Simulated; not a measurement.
# The false plateau in GW convergence: HgC2S2N2 (C2/m)

Wanted: the G0W0 gap of HgC2S2N2 (C2/m) over a grid of bands and cutoffs.

Program: an electronic-structure code. Level of theory: G0W0 on PBE, plane waves, PAW; PAW set soft_1. Results are calculated unless marked as measured.

## (1) The starting structure

Symmetry: C2/m, No. 12, monoclinic system. The conventional cell has a = 10.878 Å, b = 4.042 Å, c = 6.435 Å, α = 90.00°, β = 95.28°, γ = 90.00°. Hg has 2 S at 2.43 Å nearest. Nearest to C lie 1 N at 1.18 Å and 1 S at 1.66 Å. Nearest to S lie 1 C at 1.66 Å and 1 Hg at 2.43 Å. Nearest to N lie 1 C at 1.18 Å. Farther neighbours and most contacts between anions are not listed.

As a file:

```cif
data_structure
_symmetry_space_group_name_H-M 'P 1'
_symmetry_Int_Tables_number 1
_cell_length_a 5.8023
_cell_length_b 5.8023
_cell_length_c 6.4350
_cell_angle_alpha 94.949
_cell_angle_beta 94.949
_cell_angle_gamma 40.768
_cell_volume 140.87
loop_
_atom_site_label
_atom_site_type_symbol
_atom_site_fract_x
_atom_site_fract_y
_atom_site_fract_z
_atom_site_occupancy
Hg1 Hg 0.00000 0.00000 0.00000 1
C2 C 0.26615 0.26615 0.22334 1
C3 C 0.73385 0.73385 0.77666 1
S4 S 0.13201 0.13201 0.32598 1
S5 S 0.86799 0.86799 0.67402 1
N6 N 0.36340 0.36340 0.15691 1
N7 N 0.63660 0.63660 0.84309 1
```

Geometry: measured cell, ions relaxed with PBE. The runs that relaxed it are not among those shown. Spin-orbit coupling is left out unless a step names it.

## (2) 113 empty bands, screening to 50 eV

Now the one-shot GW correction: screening in the RPA, then the self-energy of the levels asked for. This step takes PAW set soft_1 files.

input.yaml reads:

```yaml
crystal:
  lattice:
    - [5.439, -2.021, 0.0]
    - [5.439, 2.021, 0.0]
    - [-0.5921680587, 0.0, 6.4076955288]
  atoms:
    - { symbol: Hg, position: [0.0, 0.0, 0.0] }
    - { symbol: C, position: [0.2661513025, 0.2661513025, 0.2233405963] }
    - { symbol: C, position: [0.7338486975, 0.7338486975, 0.7766594037] }
    - { symbol: S, position: [0.1320101513, 0.1320101513, 0.3259806969] }
    - { symbol: S, position: [0.8679898487, 0.8679898487, 0.6740193031] }
    - { symbol: "N", position: [0.3633996325, 0.3633996325, 0.1569129335] }
    - { symbol: "N", position: [0.6366003675, 0.6366003675, 0.8430870665] }
kpoints:
  mp_grid: { grid: [4, 4, 2] }
hamiltonian:
  xc: pbe
  pseudopotentials: { kind: paw, paw: { folder: soft_1 } }
scf:
  occupations: { method: fixed }
gw:
  n_empty_bands: 113
  ecut_chi: 50
  qp_bands: [v2, c2]
  qp_kpoints: band_edges
  screening: { model: contour_deformation }
```

Started as:

```bash
$ dft run input.yaml --threads 2 --pin off --max-ram 92160MiB --backend cuda --events-out ev --progress --plain --runs-dir out --devices 1 --max-vram 13GiB
```

Numbers of over 12 decimals in the logs are rounded to 6 here.

The log of the run:

```text
GPUs: using 1 of 1 available (devices: 1).
Engine: dft, x86_64-unknown-linux-gnu
Pseudopotentials: kind: paw
Pseudopotential: Hg, paw, valence charge 20, recommended cutoff 420 eV (normal), soft_1/Hg.paw
Pseudopotential: C, paw, valence charge 4, recommended cutoff 420 eV (normal), soft_1/C.paw
Pseudopotential: S, paw, valence charge 6, recommended cutoff 420 eV (normal), soft_1/S.paw
Pseudopotential: N, paw, valence charge 5, recommended cutoff 420 eV (normal), soft_1/N.paw
Functional definition: PBE
  parameter kappa = 0.804
  parameter beta = 0.066725
  exchange = pbe_x(kappa = kappa, mu = beta*pi^2/3)
  correlation = pbe_c(beta = beta)
device memory: the entry about to start is reckoned to put 1.3 GiB on a device that reports 43.4 GiB free (of which the cap on the GPU budget leaves the run 13.0 GiB)
GPU FFT provider: cuFFT
GPU libraries: cuBLAS 13.8.2, cuFFT 12.4.0, cuSOLVER 12.3.4
Crystal: 7 atoms, lattice volume = 140.870 Å³
Basis set: ecut = 420 eV, 2761 PW (Γ)
Bands: 32, of which v1, the nominal top of the filled ones, is band 25 counted from 1 (24 counted from 0)
Symmetry: 4 space group operations
Space group: C2/m (ITA 12), of the structure as read, at distance tolerance 5.2e-5 Å
k-points: 14 of 32
Non-local potential: Hg, projectors of the file, l = 0: 3, l = 1: 2, l = 2: 2, l = 3: 1
Non-local potential: C, projectors of the file, l = 0: 2, l = 1: 2, l = 2: 1
Non-local potential: S, projectors of the file, l = 0: 2, l = 1: 2, l = 2: 1
Non-local potential: N, projectors of the file, l = 0: 2, l = 1: 2, l = 2: 1
PAW form: soft (Blöchl's): semilocal exchange-correlation on the pseudo side does not see the compensation charge
PAW one-centre angular grid: Hg, 590 points (default); XC on 64 Gauss nodes
PAW one-centre angular grid: C, 110 points (default); XC on 64 Gauss nodes
PAW one-centre angular grid: S, 110 points (default); XC on 64 Gauss nodes
PAW one-centre angular grid: N, 110 points (default); XC on 64 Gauss nodes
Initial density: superposition of atomic densities (chi_scale 0.1, normalization cell, long waves kept (reshape's long-wave potential 0.21 eV rms))
Initial wavefunctions: pseudopotential atomic-orbital guess
GPU buffer pool allocated for 72000 grid points (all kernels)
GPU transforms: local potential and band sums: pruned to the plane-wave sphere, on 40×40×45
Functional: x = pbe(κ = 0.804, μ = 0.219515), c = pbe(β = 0.066725)
SCF iter   1: F=—  HF=-16889.568963 eV  |F-HF|=—  |Δ(HF+E_count)|=         —  Δρ=7.42e-2  dr2=7.20e0  ethr=3.10e-3  ⟨swp⟩=5.0  Hψ=1904  notcnv=0  defer=57
preconditioner: auto → Resta (q_TF=auto, 2.296 Å⁻¹)  ε∞=4.0  [insulator: Δε(μ)=2.066 eV  Ē_g=11.703 eV  n_scr=24 (ndim 8)  ℏωp=20.3 eV  f_vac=0.054  ε∞_Penn≈4.0]
SCF iter   2: F=—  HF=-16887.647759 eV  |F-HF|=—  |Δ(HF+E_count)|=    1.92e0  Δρ=3.59e-2  dr2=1.13e0  ethr=3.10e-3  ⟨swp⟩=3.0  Hψ=1005  notcnv=0  defer=40
SCF iter   3: F=—  HF=-16887.384075 eV  |F-HF|=—  |Δ(HF+E_count)|=   2.64e-1  Δρ=1.50e-2  dr2=3.50e-1  ethr=2.27e-3  ⟨swp⟩=2.0  Hψ=888  notcnv=0  defer=64
SCF iter   4: F=—  HF=-16887.316755 eV  |F-HF|=—  |Δ(HF+E_count)|=   6.73e-2  Δρ=4.92e-3  dr2=2.94e-2  ethr=7.01e-4  ⟨swp⟩=2.0  Hψ=756  notcnv=0  defer=70
SCF iter   5: F=—  HF=-16887.317685 eV  |F-HF|=—  |Δ(HF+E_count)|=   9.30e-4  Δρ=1.28e-3  dr2=3.37e-3  ethr=5.88e-5  ⟨swp⟩=3.1  Hψ=883  notcnv=0  defer=70
SCF iter   6: F=—  HF=-16887.320213 eV  |F-HF|=—  |Δ(HF+E_count)|=   2.53e-3  Δρ=3.00e-4  dr2=1.73e-4  ethr=6.75e-6  ⟨swp⟩=2.0  Hψ=652  notcnv=0  defer=70
SCF iter   7: F=—  HF=-16887.320473 eV  |F-HF|=—  |Δ(HF+E_count)|=   2.59e-4  Δρ=6.24e-5  dr2=7.35e-6  ethr=3.47e-7  ⟨swp⟩=2.0  Hψ=706  notcnv=0  defer=69
SCF iter   8: F=—  HF=-16887.320487 eV  |F-HF|=—  |Δ(HF+E_count)|=   1.41e-5  Δρ=1.80e-5  dr2=6.21e-7  ethr=1.47e-8  ⟨swp⟩=2.0  Hψ=701  notcnv=0  defer=28
[...]
NSCF: frozen V_eff on 1 k-points
device memory: the entry about to start is reckoned to put 0.7 GiB on a device that reports 42.5 GiB free (of which the cap on the GPU budget leaves the run 13.0 GiB)
NSCF: frozen V_eff on 1 k-points
device memory: the entry about to start is reckoned to put 0.7 GiB on a device that reports 42.2 GiB free (of which the cap on the GPU budget leaves the run 13.0 GiB)
NSCF: frozen V_eff on 1 k-points
SCF converged after 9 iterations
Free energy (F): -16887.320488 eV
Harris-Foulkes:  -16887.320488 eV  (|F-HF|=3.19e-9)
Internal energy: -16887.320488 eV  (E = F + TS)
E sigma→0 (E₀):  -16887.320488 eV
Fermi energy:    3.100609 eV
--- Per-component energies (eV) ---
  E_band       = -707.300216
  E_kinetic    = 1205.387510
  E_local      = -5537.312788  (includes V_loc(G=0)·N_el)
  E_nonlocal   = 274.753023
  E_hartree    = 2274.994817
  E_xc         = -592.441125
  E_vxc        = -669.263217  (∫ρ·V_xc dr)
  E_paw        = -11630.683556  (= ΣΔE_a)
  E_vpaw       = -530.847668  (= ΣTr[D̂ρ^β])
  E_aug_tail   = 0.002217  (compensation charges beyond the density's cutoff)
  E_ewald      = -2882.020586
  E_smearing   = -0.000000  (= −TS)
  E_closure    = -0.000000  (closes the sum)
  Σ components = -16887.320488   (vs F -16887.320488, Δ=0.00e0)
--- Band table (eV; the first three rows and the last of 14) ---
  k-point 0: bands = [... 21 lower, 1.2393, 2.1138, 2.3349, 2.9714, 5.3105, 7.2756, 7.5186, 8.3315, ... 3 higher]
  k-point 1: bands = [... 21 lower, 1.4890, 2.0300, 2.3298, 2.9831, 6.1425, 7.4470, 7.9499, 8.5689, ... 3 higher]
  k-point 2: bands = [... 21 lower, 1.2464, 1.5838, 2.3172, 2.6967, 5.5586, 7.2037, 7.9560, 8.3696, ... 3 higher]
  k-point 13: bands = [... 21 lower, 1.8117, 1.9042, 2.9634, 2.9821, 5.9602, 7.7103, 7.8332, 8.2047, ... 3 higher]
--- G₀W₀: contour deformation, 6 samples at zero and on the imaginary axis and 1 off it, 32 q-points, 113 empty bands' worth ---
  eigenvalues of the whole cell's RPA ε∞ on this k-mesh (on a slab, of 1 + 4πα/V) = 2.6148, 3.2528, 5.2399; static W/v taken at q = 0 is 0.297038
  gw.qp_kpoints: band_edges: 13 of 14 stored k-points solved, in 1 pass; an edge of the gap read off the rows below is read off those points alone
    valence top: of the k-points left out ik 10 came nearest to being solved in a further pass, in band 25 (counted from 1, as in the quasiparticle table): it holds the edge there only if its correction is more favourable than any solved in that band by at least 0.734 eV; those differ by 0.082 eV
    conduction bottom: of the k-points left out ik 10 came nearest to being solved in a further pass, in band 26 (counted from 1, as in the quasiparticle table): it holds the edge there only if its correction is more favourable than any solved in that band by at least 0.532 eV; those differ by 0.247 eV
    ik  band        ε_KS         Σx   Σc(E_QP)       V_xc       Z   E_QP_lin       E_QP  E_QP is
     0    24      2.3349   -18.3541     2.7225   -15.0051  0.7487     1.6987     1.7085  root
     0    25      2.9714   -19.8068     2.6595   -16.5885  0.7596     2.4065     2.4126  root
     0    26      5.3105   -10.9410    -3.1384   -15.2686  0.7983     6.5184     6.4996  root
     0    27      7.2756    -8.3449    -3.5321   -13.2605  0.7844     8.6959     8.6591  root
     1    24      2.3298   -18.5402     2.7326   -15.2065  0.7483     1.7199     1.7288  root
     1    25      2.9831   -19.6588     2.6505   -16.4245  0.7603     2.3927     2.3993  root
     1    26      6.1425   -11.8164    -3.4275   -16.6796  0.7853     7.6180     7.5782  root
     1    27      7.4470    -7.2599    -3.8131   -12.3381  0.7897     8.7434     8.7120  root
     2    24      2.3172   -19.2765     2.8257   -15.8211  0.7521     1.6782     1.6875  root
     2    25      2.6967   -19.8718     2.6652   -16.6136  0.7612     2.0967     2.1037  root
     2    26      5.5586   -11.1432    -3.1977   -15.6406  0.7945     6.8831     6.8584  root
     2    27      7.2037    -8.1593    -3.4762   -12.9831  0.7896     8.5844     8.5513  root
     3    24      2.3598   -19.3347     2.8026   -15.9084  0.7529     1.7272     1.7362  root
     3    25      2.6378   -19.8661     2.6767   -16.6036  0.7604     2.0452     2.0520  root
[...]
12    27      7.5387    -8.2726    -3.6663   -13.4079  0.7773     9.0579     9.0077  root
    13    24      2.9634   -18.9209     2.5818   -15.7923  0.7578     2.4108     2.4166  root
    13    25      2.9821   -19.8503     2.6363   -16.6753  0.7604     2.4378     2.4433  root
    13    26      5.9602   -11.3764    -3.2918   -16.0172  0.7906     7.3394     7.3092  root
    13    27      7.7103    -8.7136    -3.8706   -14.2124  0.7669     9.4111     9.3386  root
```

The job ended after 9 s (1 × NVIDIA H100 80GB HBM3 (shared by 6 runs) with 2 threads of AMD EPYC 7R13 (Zen 3), shared host; peak memory 1.2 GiB).

Reading the cycles: dr2 is the Hartree energy of the density residual (eV), the measure of convergence; HF is the Harris–Foulkes estimate of the energy, which meets the free energy F at convergence.

This step gave:

* bands summed: 138
* RPA ε∞ on this mesh (eigenvalues): 2.615, 3.253, 5.240
* plane waves in the screening matrix: 115
* q-points in the mesh: 32
* G0W0 gap on the mesh: 3.939 eV
* k of the valence top: -0.5, -0.5, 0
* k of the conduction bottom: 0, 0, 0
* starting gap on the mesh: 2.210 eV
* Z at the valence top: 0.7623
* Z at the conduction bottom: 0.7983
* least direct G0W0 gap on the computed points: 4.087 eV

The gap on the mesh goes from 2.21 eV to 3.94 eV, a correction of +1.73 eV. Between the two edge states, bare exchange in place of the xc potential would open the gap by 7.45 eV, and correlation takes back 5.72 eV.

## (3) 587 empty bands, screening to 50 eV

input.yaml, as its differences from that of step 2:

```diff
@@ -21,3 +21,3 @@
 gw:
-  n_empty_bands: 113
+  n_empty_bands: 587
   ecut_chi: 50
```

The log of the run:

```text
GPUs: using 1 of 1 available (devices: 1).
[...]
GPU FFT provider: cuFFT
GPU libraries: cuBLAS 13.8.2, cuFFT 12.4.0, cuSOLVER 12.3.4
Crystal: 7 atoms, lattice volume = 140.870 Å³
Basis set: ecut = 420 eV, 2761 PW (Γ)
Bands: 32, of which v1, the nominal top of the filled ones, is band 25 counted from 1 (24 counted from 0)
Symmetry: 4 space group operations
[...]
k-points: 14 of 32
[...]
1    27      7.4470    -7.2599    -4.0245   -12.3381  0.7890     8.5215     8.5005  root
[...]
13    24      2.9634   -18.9209     2.4220   -15.7923  0.7576     2.2469     2.2569  root
    13    25      2.9821   -19.8503     2.4634   -16.6753  0.7602     2.2607     2.2705  root
    13    26      5.9602   -11.3764    -3.5558   -16.0172  0.7899     7.0629     7.0451  root
    13    27      7.7103    -8.7136    -4.1136   -14.2124  0.7662     9.1450     9.0955  root
[key lines of the parts left out:]
SCF converged after 9 iterations
Free energy (F): -16887.320488 eV
Fermi energy:    3.100609 eV
```

Run time: 33 s. Hardware: 1 × NVIDIA H100 80GB HBM3 (shared by 6 runs) with 2 threads; peak memory 1.7 GiB.

Numbers from this step:

```
bands summed                                 : 612
RPA ε∞ on this mesh (eigenvalues)            : 2.617, 3.258, 5.255
plane waves in the screening matrix          : 115
G0W0 gap on the mesh                         : 3.858 eV
k of the valence top                         : -0.5, -0.5, 0
k of the conduction bottom                   : 0, 0, 0
starting gap on the mesh                     : 2.210 eV
least direct G0W0 gap on the computed points : 4.005 eV
```

Against the run with 4×4×2 mesh, 113 empty bands, screening to 50 eV, PAW set soft_1 files, the gap moves by −0.08 eV.

## (4) 319 empty bands, screening to 100 eV

Another rung: the empty bands reach about as high as the screening cutoff, so the two stay in balance.

input.yaml, as its differences from that of step 3:

```diff
@@ -21,4 +21,4 @@
 gw:
-  n_empty_bands: 587
-  ecut_chi: 50
+  n_empty_bands: 319
+  ecut_chi: 100
   qp_bands: [v2, c2]
```

The log of the run:

```text
GPUs: using 1 of 1 available (devices: 1).
[...]
GPU FFT provider: cuFFT
GPU libraries: cuBLAS 13.8.2, cuFFT 12.4.0, cuSOLVER 12.3.4
Crystal: 7 atoms, lattice volume = 140.870 Å³
Basis set: ecut = 420 eV, 2761 PW (Γ)
Bands: 32, of which v1, the nominal top of the filled ones, is band 25 counted from 1 (24 counted from 0)
Symmetry: 4 space group operations
[...]
k-points: 14 of 32
[...]
1    27      7.4470    -7.2599    -4.1037   -12.3381  0.7838     8.4389     8.4214  root
[...]
13    24      2.9634   -18.9209     2.2083   -15.7923  0.7510     2.0261     2.0431  root
    13    25      2.9821   -19.8503     2.2638   -16.6753  0.7535     2.0546     2.0709  root
    13    26      5.9602   -11.3764    -3.6513   -16.0172  0.7837     6.9639     6.9497  root
    13    27      7.7103    -8.7136    -4.2358   -14.2124  0.7600     9.0125     8.9734  root
[key lines of the parts left out:]
SCF converged after 9 iterations
Free energy (F): -16887.320488 eV
Fermi energy:    3.100609 eV
```

The job ended after 24 s (1 × NVIDIA H100 80GB HBM3 (shared by 6 runs) with 2 threads; peak memory 1.5 GiB).

The G0W0 gap on the mesh is 3.996 eV.

## (5) 1662 empty bands, screening to 100 eV

input.yaml, as its differences from that of step 4:

```diff
@@ -21,3 +21,3 @@
 gw:
-  n_empty_bands: 319
+  n_empty_bands: 1662
   ecut_chi: 100
```

The log of the run:

```text
GPUs: using 1 of 1 available (devices: 1).
[...]
GPU FFT provider: cuFFT
GPU libraries: cuBLAS 13.8.2, cuFFT 12.4.0, cuSOLVER 12.3.4
Crystal: 7 atoms, lattice volume = 140.870 Å³
Basis set: ecut = 420 eV, 2761 PW (Γ)
Bands: 32, of which v1, the nominal top of the filled ones, is band 25 counted from 1 (24 counted from 0)
Symmetry: 4 space group operations
[...]
k-points: 14 of 32
[...]
1    27      7.4470    -7.2599    -4.2091   -12.3381  0.7836     8.3295     8.3160  root
[...]
13    24      2.9634   -18.9209     2.1097   -15.7923  0.7508     1.9231     1.9445  root
    13    25      2.9821   -19.8503     2.1578   -16.6753  0.7533     1.9440     1.9648  root
    13    26      5.9602   -11.3764    -3.7919   -16.0172  0.7834     6.8192     6.8091  root
    13    27      7.7103    -8.7136    -4.3627   -14.2124  0.7596     8.8763     8.8464  root
[key lines of the parts left out:]
SCF converged after 9 iterations
Free energy (F): -16887.320488 eV
Fermi energy:    3.100609 eV
```

Elapsed: 2.7 min, on 1 × NVIDIA H100 80GB HBM3 (shared by 6 runs) with 2 threads; peak memory 4 GiB.

The G0W0 gap on the mesh is 3.969 eV.

## (6) 113 empty bands, screening to 150 eV

input.yaml, as its differences from that of step 5:

```diff
@@ -21,4 +21,4 @@
 gw:
-  n_empty_bands: 1662
-  ecut_chi: 100
+  n_empty_bands: 113
+  ecut_chi: 150
   qp_bands: [v2, c2]
```

The log of the run:

```text
GPUs: using 1 of 1 available (devices: 1).
[...]
GPU FFT provider: cuFFT
GPU libraries: cuBLAS 13.8.2, cuFFT 12.4.0, cuSOLVER 12.3.4
Crystal: 7 atoms, lattice volume = 140.870 Å³
Basis set: ecut = 420 eV, 2761 PW (Γ)
Bands: 32, of which v1, the nominal top of the filled ones, is band 25 counted from 1 (24 counted from 0)
Symmetry: 4 space group operations
[...]
k-points: 14 of 32
[...]
1    27      7.4470    -7.2599    -3.8363   -12.3381  0.7837     8.7185     8.6888  root
[...]
13    24      2.9634   -18.9209     2.4602   -15.7923  0.7507     2.2864     2.2951  root
    13    25      2.9821   -19.8503     2.5284   -16.6753  0.7531     2.3276     2.3355  root
    13    26      5.9602   -11.3764    -3.3162   -16.0172  0.7836     7.3132     7.2848  root
    13    27      7.7103    -8.7136    -3.9110   -14.2124  0.7592     9.3652     9.2982  root
[key lines of the parts left out:]
SCF converged after 9 iterations
Free energy (F): -16887.320488 eV
Fermi energy:    3.100609 eV
```

Elapsed: 18 s, on 1 × NVIDIA H100 80GB HBM3 (shared by 6 runs) with 2 threads; peak memory 1.7 GiB; 15 s of CPU time.

The G0W0 gap on the mesh is 4.052 eV.

## (7) 587 empty bands, screening to 150 eV

input.yaml, as its differences from that of step 6:

```diff
@@ -21,3 +21,3 @@
 gw:
-  n_empty_bands: 113
+  n_empty_bands: 587
   ecut_chi: 150
```

The log of the run:

```text
GPUs: using 1 of 1 available (devices: 1).
[...]
GPU FFT provider: cuFFT
GPU libraries: cuBLAS 13.8.2, cuFFT 12.4.0, cuSOLVER 12.3.4
Crystal: 7 atoms, lattice volume = 140.870 Å³
Basis set: ecut = 420 eV, 2761 PW (Γ)
Bands: 32, of which v1, the nominal top of the filled ones, is band 25 counted from 1 (24 counted from 0)
Symmetry: 4 space group operations
[...]
k-points: 14 of 32
[...]
1    27      7.4470    -7.2599    -4.2426   -12.3381  0.7821     8.2950     8.2825  root
[...]
13    24      2.9634   -18.9209     2.0251   -15.7923  0.7490     1.8345     1.8599  root
    13    25      2.9821   -19.8503     2.0802   -16.6753  0.7514     1.8629     1.8872  root
    13    26      5.9602   -11.3764    -3.8320   -16.0172  0.7816     6.7780     6.7689  root
    13    27      7.7103    -8.7136    -4.4041   -14.2124  0.7576     8.8329     8.8051  root
[key lines of the parts left out:]
SCF converged after 9 iterations
Free energy (F): -16887.320488 eV
Fermi energy:    3.100609 eV
```

Elapsed: 40 s, on 1 × NVIDIA H100 80GB HBM3 (shared by 6 runs) with 2 threads; peak memory 2.2 GiB; 63 s of CPU time.

The G0W0 gap on the mesh is 4.016 eV.

(Part 1 of 2 ends here.)

[Paths, hosts, dates, memory and timing lines, banners, echoed tables and standing remarks are left out of the program output.]

[Logs are printed without paths, hosts, clocks, repeated set-up lines and the standing remarks that a program may print on its own settings, such as how far it seeks lower states.]

[Runs of the session that timed out or met a known fault of the program may be left out.]

[Cells called generated may have been cut or substituted from an entry of the Crystallography Open Database or the Materials Project.]

[Hosts, paths, dates, database ids (printed as entryN), source tags and the programs' standing remarks are cut or masked in the printed files.]
